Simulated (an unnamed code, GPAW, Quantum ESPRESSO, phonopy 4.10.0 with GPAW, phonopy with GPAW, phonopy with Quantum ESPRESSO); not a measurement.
# BiBr3 (Pm-3m): what a setting does to phonons from forces, part 2 of 2

Aim: how the phonons of BiBr3 (Pm-3m) from displaced cells move with one setting.

Quantum ESPRESSO 7.5; DFT LDA, scalar-relativistic, plane waves, JTH PAW pseudopotentials (first level; the others are named where they enter).

So far, highest optical zone-centre mode (no LO-TO term) (cm⁻¹): step 5 (from forces to phonons, Quantum ESPRESSO LDA (own cell)) -25.4; step 10 (from forces to phonons, shift 0.001 Å, LDA, phonopy 4.10.0 with GPAW) 97.6; step 13 (from forces to phonons, shift 0.005 Å, LDA, phonopy 4.10.0 with GPAW) 97.4; step 16 (from forces to phonons, shift 0.05 Å, LDA, phonopy 4.10.0 with GPAW) 99.0; step 19 (from forces to phonons, shift 0.1 Å, LDA, phonopy 4.10.0 with GPAW) 112.

The structure was built from a prototype and need not be the compound's stable phase.

### 20. Side by side: Quantum ESPRESSO LDA JTH PAW 40 (own cell) and GPAW LDA szp(dzp), shift 0.1 A (continued)

Optical modes, paired by symmetry label. Frequencies side by side, by row:

| q (reciprocal lattice) | mode | Quantum ESPRESSO LDA JTH PAW 40 (own cell) (cm⁻¹) | GPAW LDA szp(dzp), shift 0.1 A (cm⁻¹) |
| --- | --- | --- | --- |
| 0 0 0 | 1 | -61.57 | -67.44 |
| 0 0 0 | 2 | -61.57 | -67.44 |
| 0 0 0 | 3 | -61.57 | -67.44 |
| 0 0 0 | 4 | -35.67 | -45.56 |
| 0 0 0 | 5 | -35.67 | -45.56 |
| 0 0 0 | 6 | -35.67 | -45.56 |
| 0 0 0 | 7 | -25.41 | 111.9 |
| 0 0 0 | 8 | -25.41 | 111.9 |
| 0 0 0 | 9 | -25.41 | 111.9 |

The largest difference on the solved modes is 137.3 cm⁻¹, 223 % of the first level's largest frequency in size, on a mode that goes from 25i to 112 cm⁻¹.

### 21. Forces on displaced atoms, shift 0.2 Å

The input, forces.py:

```python
import os
import numpy as np
from ase.io import read, write
from gpaw import GPAW, FermiDirac
from glob import glob
from ase.parallel import parprint, world

def calculator(label):
    return GPAW(mode='lcao', basis='szp(dzp)', h=0.14, xc='LDA', kpts={'size': (4, 4, 4), 'gamma': True},
                occupations=FermiDirac(0.01), convergence={'density': 1e-7}, maxiter=200, txt=label + '.txt')

forces = []
for name in sorted(glob('POSCAR-*')):
    atoms = read(name, format='vasp')
    atoms.calc = calculator(name.replace('POSCAR', 'disp'))
    forces.append(atoms.get_forces())
    parprint(name, 'energy', round(atoms.get_potential_energy(), 6), 'eV  largest force', round(float(abs(forces[-1]).max()), 5), 'eV/A', flush=True)
if world.rank == 0:
    np.save('forces.npy', np.array(forces))
```

The input, POSCAR:

```
Bi Br
 1.0000000000000000
     5.5984077999999995    0.0000000000000000    0.0000000000000000
     0.0000000000000000    5.5984077999999995    0.0000000000000000
     0.0000000000000000    0.0000000000000000    5.5984077999999995
 Bi  Br 
   1   3
Direct
  0.0000000000000000  0.0000000000000000  0.0000000000000000
  0.5000000000000000  0.0000000000000000  0.0000000000000000
  0.0000000000000000  0.5000000000000000  0.0000000000000000
  0.0000000000000000  0.0000000000000000  0.5000000000000000
```

The input, displace.py:

```python
import phonopy
from phonopy.interface.calculator import read_crystal_structure, write_supercells_with_displacements

cell, info = read_crystal_structure('POSCAR', interface_mode='vasp')
ph = phonopy.Phonopy(cell, supercell_matrix=[1, 1, 1], primitive_matrix='P')
ph.generate_displacements(distance=0.2)
write_supercells_with_displacements('vasp', ph.supercell, ph.supercells_with_displacements)
ph.save('phonopy_disp.yaml')
print(len(ph.supercells_with_displacements), 'displaced supercells of', len(ph.supercell), 'atoms')
```

Started as:

```
$ python displace.py
$ mpirun -n 2 gpaw python forces.py
```

The largest force components lie between 0.54 and 0.85 eV/Å.

### 22. From forces to phonons, shift 0.2 Å

The input, phonons.py:

```python
import numpy as np
import phonopy

ph = phonopy.load('phonopy_disp.yaml', produce_fc=False, is_nac=False)
f = np.load('forces.npy')
ph.forces = f - f.mean(axis=1, keepdims=True)
ph.produce_force_constants()
ph.symmetrize_force_constants()
ph.run_qpoints([[0, 0, 0]])
print('THz', np.round(ph.qpoints.frequencies[0], 3))
ph.set_irreps([0, 0, 0], degeneracy_tolerance=0.05)
ph.show_irreps()
```

Started as:

```
$ python phonons.py
```

The highest optical mode goes from 25i cm⁻¹ in the first run to 136 cm⁻¹ in the same cell.

### 23. Side by side: Quantum ESPRESSO LDA JTH PAW 40 (own cell) and GPAW LDA szp(dzp), shift 0.2 A

Worked out from the results:

```
root-mean-square difference : 93.18 cm⁻¹
largest difference          : 161.2 cm⁻¹
```

Optical modes, paired by symmetry label. Frequencies side by side, by row:

| q (reciprocal lattice) | mode | Quantum ESPRESSO LDA JTH PAW 40 (own cell) (cm⁻¹) | GPAW LDA szp(dzp), shift 0.2 A (cm⁻¹) |
| --- | --- | --- | --- |
| 0 0 0 | 1 | -61.57 | -57.02 |
| 0 0 0 | 2 | -61.57 | -57.02 |
| 0 0 0 | 3 | -61.57 | -57.02 |
| 0 0 0 | 4 | -35.67 | -41.69 |
| 0 0 0 | 5 | -35.67 | -41.69 |
| 0 0 0 | 6 | -35.67 | -41.69 |
| 0 0 0 | 7 | -25.41 | 135.8 |
| 0 0 0 | 8 | -25.41 | 135.8 |
| 0 0 0 | 9 | -25.41 | 135.8 |

The largest difference on the solved modes is 161.2 cm⁻¹, 262 % of the first level's largest frequency in size, on a mode that goes from 25i to 136 cm⁻¹.

### 24. The ladder

Results are set side by side.

Optical modes at the zone centre, no LO-TO term. Levels:

| level | volume (Å³/atom) | highest (cm⁻¹) | median (cm⁻¹) | lowest optical (cm⁻¹) | imaginary modes |
| --- | --- | --- | --- | --- | --- |
| Quantum ESPRESSO LDA JTH PAW 40 (own cell) | 43.87 | -25.4 | -35.7 | -61.6 | 9 |
| GPAW LDA szp(dzp), shift 0.02 A | 43.87 | 95.7 | -40.4 | -75.7 | 6 |
| GPAW LDA szp(dzp), shift 0.001 A | 43.87 | 97.6 | -30.3 | -73.1 | 6 |
| GPAW LDA szp(dzp), shift 0.005 A | 43.87 | 97.4 | -31.6 | -73.4 | 6 |
| GPAW LDA szp(dzp), shift 0.05 A | 43.87 | 99 | -48.1 | -74.2 | 6 |
| GPAW LDA szp(dzp), shift 0.1 A | 43.87 | 111.9 | -45.6 | -67.4 | 6 |
| GPAW LDA szp(dzp), shift 0.2 A | 43.87 | 135.8 | -41.7 | -57 | 6 |

The highest mode spans -25.4 to 135.8 cm⁻¹ over the rows.

### 25. What came out

```json
{"space group after relaxation": "Pm-3m", "highest and lowest optical mode, Quantum ESPRESSO LDA JTH PAW 40 (own cell)": "-25 and -62 cm⁻¹", "highest and lowest optical mode, GPAW LDA szp(dzp), shift 0.02 A": "96 and -76 cm⁻¹", "highest and lowest optical mode, GPAW LDA szp(dzp), shift 0.001 A": "98 and -73 cm⁻¹", "highest and lowest optical mode, GPAW LDA szp(dzp), shift 0.005 A": "97 and -73 cm⁻¹", "highest and lowest optical mode, GPAW LDA szp(dzp), shift 0.05 A": "99 and -74 cm⁻¹", "highest and lowest optical mode, GPAW LDA szp(dzp), shift 0.1 A": "112 and -67 cm⁻¹", "highest and lowest optical mode, GPAW LDA szp(dzp), shift 0.2 A": "136 and -57 cm⁻¹", "highest optical zone-centre mode (no LO-TO term) (first level)": "-25.4 cm⁻¹"}
```

No other member holds the modes within 1 cm⁻¹ of shift 0.02 A; the nearest moves one by 7.8 cm⁻¹, so the series doesn't show convergence. Against the plane-wave reference shift 0.02 A misses by 114 % of its largest frequency in size (root mean square), an offset that the series doesn't resolve (program, basis, potentials). With Quantum ESPRESSO LDA the optical modes of BiBr3 at the zone centre run from 62i to -25 cm⁻¹, so the structure is a saddle point at this level. Without the LO-TO term the highest polar mode is the transverse one. Every level has imaginary modes at the zone centre, so this structure is a saddle point. All members share one cell. Only the limit of small shifts gives harmonic frequencies; anharmonic terms grow as the square of the shift, soonest in soft modes. Linewidths and thermal expansion are left out. Spin-orbit coupling is left out, which can matter for the heavy elements here. The unnamed code's run uses PAW files made for PBE under another functional. The structure is a hypothetical one, built on a prototype.

[Host names and launcher messages were left out of these logs when they were recorded.]

[Logs are printed without paths, hosts, clocks, repeated set-up lines and the standing remarks that a program may print on its own settings, such as how far it seeks lower states.]

[Hosts, paths, dates, database ids (printed as entryN), source tags and the programs' standing remarks are cut or masked in the printed files.]
